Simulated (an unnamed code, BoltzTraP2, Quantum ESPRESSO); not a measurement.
Consider SnO2 (invented, CdI2 type), space group P-3m1.

Symmetry: P-3m1, No. 164, trigonal system. The conventional cell has a = 3.181 Å, b = 3.181 Å, c = 4.452 Å, α = 90.00°, β = 90.00°, γ = 120.00°. Nearest to Sn lie 6 O at 2.09 Å. Nearest to O lie 3 Sn at 2.09 Å. Farther neighbours and most contacts between anions are not listed.

```
Sn O
1.0
     3.18098    0.00000    0.00000
    -1.59049    2.75481    0.00000
     0.00000    0.00000    4.45157
Sn O
1 2
Direct
  0.00000 0.00000 0.00000
  0.33333 0.66667 0.22183
  0.66667 0.33333 0.77817
```

Computed with the unnamed code: DFT LDA, scalar-relativistic, plane waves, PseudoDojo norm-conserving pseudopotentials. Settings: cutoff 1142.88 eV, 9×9×6 k-mesh, fixed occupations. Semilocal functionals usually give gaps that are too small, and light masses that are too light along with them. Spin–orbit coupling is left out, which can shift and split bands of the heavier elements. The structure was built on a prototype and is not known to exist; its stability against other structures was not tested.

Question: Give the ε∞ at this level of theory.

With one main axis (trigonal system), two principal values must be equal and the third, along that axis, is free. The principal values of the ε∞ are 3.08, 4.64 and 4.64.

ε∞:

```
4.64 0.00 0.00
0.00 4.64 0.00
0.00 0.00 3.08
```

Wall times in the study that this comes from, which may hold more runs than are used here (LDA, SnO2, 3 atoms), on shared hosts:

| program | run | k-mesh | cutoff | dense mesh | hardware | runs | wall time |
| --- | --- | --- | --- | --- | --- | --- | --- |
| unnamed code | SCF | 6×6×4 | 1142.9 eV | – | 4 threads of Arm Neoverse V1 | 1 | 0.98 s |
| unnamed code | relaxation of atoms | 9×9×6 | 1142.9 eV | – | 4 threads of Arm Neoverse V1 | 1 | 5 s |
| unnamed code | SCF, dense-mesh levels and bands, from a saved state | 9×9×6 | 1142.9 eV | 18×18×10 | 4 threads of Arm Neoverse V1 | 1 | 13 s |
| unnamed code | SCF and states at listed k-points, from a saved state | 9×9×6 | 1142.9 eV | – | 4 threads of Arm Neoverse V1 | 3 | 2.8 to 6.5 s each |
| unnamed code | relaxation of atoms and states at listed k-points | 9×9×4 | 1142.9 eV | – | 4 threads of Arm Neoverse V1 | 6 | 5.2 to 15 s each |
| unnamed code | DFPT phonons | 9×9×6 | 1142.9 eV | – | 4 threads of Arm Neoverse V1 | 1 | 87 s |
| BoltzTraP2 | BoltzTraP2 interpolation and integration | – | – | 18×18×10 | 4 threads of Arm Neoverse V1 | 1 | 7 s |

Each time is that of one step. Some steps read the files of earlier runs, which need not all be listed here.

[Launcher and loader lines and one remark on files are left out of these logs.]

[Logs are printed without paths, hosts, clocks, repeated set-up lines and the standing remarks that a program may print on its own settings, such as how far it seeks lower states.]

[Hosts, paths, dates, database ids (printed as entryN), source tags and the programs' standing remarks are cut or masked in the printed files.]

[This study's Quantum ESPRESSO runs used version 7.5.]
